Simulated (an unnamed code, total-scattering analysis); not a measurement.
# Isotope substitution on H in aqueous CsF

Two samples of aqueous CsF (28 H2O, 3 Cs+ and 3 F-; O 31.1, H 62.2, Cs 3.3, F 3.3 atom %; 330 K, fixed volume (mean pressure 0.6 GPa); ρ₀ = 0.0903 Å⁻³) differ only in the isotope of H: D (b = 6.6681 fm) and H (b = -3.7395 fm). Other lengths: O 5.8037, Cs 5.42, F 5.654 fm. The data are simulated by ab initio molecular dynamics with the unnamed code (revPBE-D3(BJ), plane waves, PAW default files, Langevin thermostat, no spin, fixed volume, H with the mass of D). The average runs over 0.69 ps of 90 atoms, so shells between rare elements are rough. Mean temperature 338 K, largest m.s.d. 1.06 Å², energy drift -8 meV an atom (last third less first), Langevin friction 10 ps⁻¹; the first quarter of the run is discarded. Start: last frame of a classical run of this cell at the same density and temperature. So short a stretch relaxes bonds and nearest shells but still remembers its start. It is a liquid as far as so short a run tells. The potential energy falls by 8 meV an atom from the first to the last third of the average, so the sample is relaxing or ordering and this is no equilibrium average. The partials come from the cell's reciprocal vectors below 4 Å⁻¹ and from g(r) above; absorption, incoherent and inelastic scattering are left out. F(Q) = Σ ci cj bi bj (Sij − 1), in barn per steradian and atom:

```csv
Q (Å⁻¹),2H,1H,difference
0.9,-0.034,-0.177,0.143
1.2,-0.194,-0.194,0.000
1.5,-0.119,-0.196,0.077
1.8,0.177,-0.186,0.363
2.1,0.273,-0.153,0.427
2.4,0.232,-0.091,0.324
2.7,0.024,-0.020,0.044
3.0,-0.056,0.041,-0.096
3.3,-0.097,0.058,-0.155
3.6,-0.083,0.012,-0.095
3.9,-0.054,0.001,-0.056
4.2,-0.037,0.012,-0.049
4.5,-0.046,0.033,-0.079
4.8,-0.069,0.053,-0.122
5.1,-0.080,0.069,-0.149
5.4,-0.071,0.073,-0.144
5.7,-0.052,0.055,-0.107
6.0,-0.030,0.023,-0.053
6.3,-0.012,-0.004,-0.008
6.6,0.000,-0.019,0.019
6.9,0.011,-0.025,0.037
7.2,0.029,-0.030,0.059
7.5,0.046,-0.035,0.081
7.8,0.055,-0.041,0.096
8.1,0.060,-0.042,0.102
8.4,0.063,-0.034,0.097
8.7,0.059,-0.019,0.078
9.0,0.043,-0.006,0.049
9.3,0.024,0.003,0.022
9.6,0.006,0.009,-0.002
9.9,-0.012,0.014,-0.026
10.2,-0.031,0.016,-0.047
10.5,-0.047,0.016,-0.063
10.8,-0.054,0.016,-0.070
```

The first difference in real space, ΔG(r), in barn (from the pair functions, so without the broadening of a finite Q range):

```tsv
r (Å)	first difference G(r)
0.50	-0.398
0.58	-0.398
0.66	-0.398
0.74	-0.398
0.82	-0.398
0.90	-0.156
0.98	7.599
1.06	0.368
1.14	-0.390
1.22	-0.398
1.30	-0.398
1.38	-0.381
1.46	-0.224
1.54	0.121
1.62	0.061
1.70	-0.049
1.78	-0.054
1.86	-0.063
1.94	-0.086
2.02	-0.118
2.10	-0.147
2.18	-0.149
2.26	-0.165
2.34	-0.185
2.42	-0.179
2.50	-0.184
2.58	-0.170
2.66	-0.164
2.74	-0.132
2.82	-0.090
2.90	-0.032
2.98	0.037
3.06	0.083
3.14	0.113
3.22	0.139
3.30	0.140
3.38	0.133
3.46	0.124
3.54	0.081
```

Q: What does the difference say of the neighbours of H?

Pairs without H cancel. ΔG(r) = Σ W [g(r) − 1] with W = 2 c(H) c(j) b(j) Δb, and c(H)² (b₁² − b₂²) for H–H: H–O 0.2339, H–H 0.1180, H–Cs 0.0234, H–F 0.0244 barn. At small r, ΔG → −ΣW = -0.400; in this finite cell the H–H term carries (N − 1)/N with N = 56 atoms of H, which gives -0.398.

The first feature, at 0.98 Å, is H–O. n = 4πρ₀ c(O)/W ∫ r² [ΔG − ΔG(0)] dr up to 1.26 Å gives 1.0 O around each H; the coordinates give 1.00 up to 1.26 Å.

Shells of H from the coordinates: O–H at 0.98 Å, 1.0 neighbours to 1.26 Å; H–H at 1.55 Å, 1.0 neighbours to 1.82 Å; H–F at 1.73 Å, 0.3 neighbours to 2.56 Å; H–Cs at 3.60 Å, 1.4 neighbours to 4.84 Å, a soft count (first peaks with a usable minimum only). Counts average over all H, whatever molecule they sit on, and second peaks of a pair (H two bonds away, hydrogen bonds) add features between 1.5 and 2.5 Å that aren't listed. The structure is taken to be the same for both isotopes, which holds least well for H and D.

Run time: 49 min on 4 threads of Arm Neoverse V2, shared host (unnamed code, dynamics of 910 steps, revPBE-D3(BJ), Cs3H56O28F3, 90 atoms, k-mesh 1×1×1, cutoff 420 eV).

[Logs are printed without paths, hosts, clocks, repeated set-up lines and the standing remarks that a program may print on its own settings, such as how far it seeks lower states.]
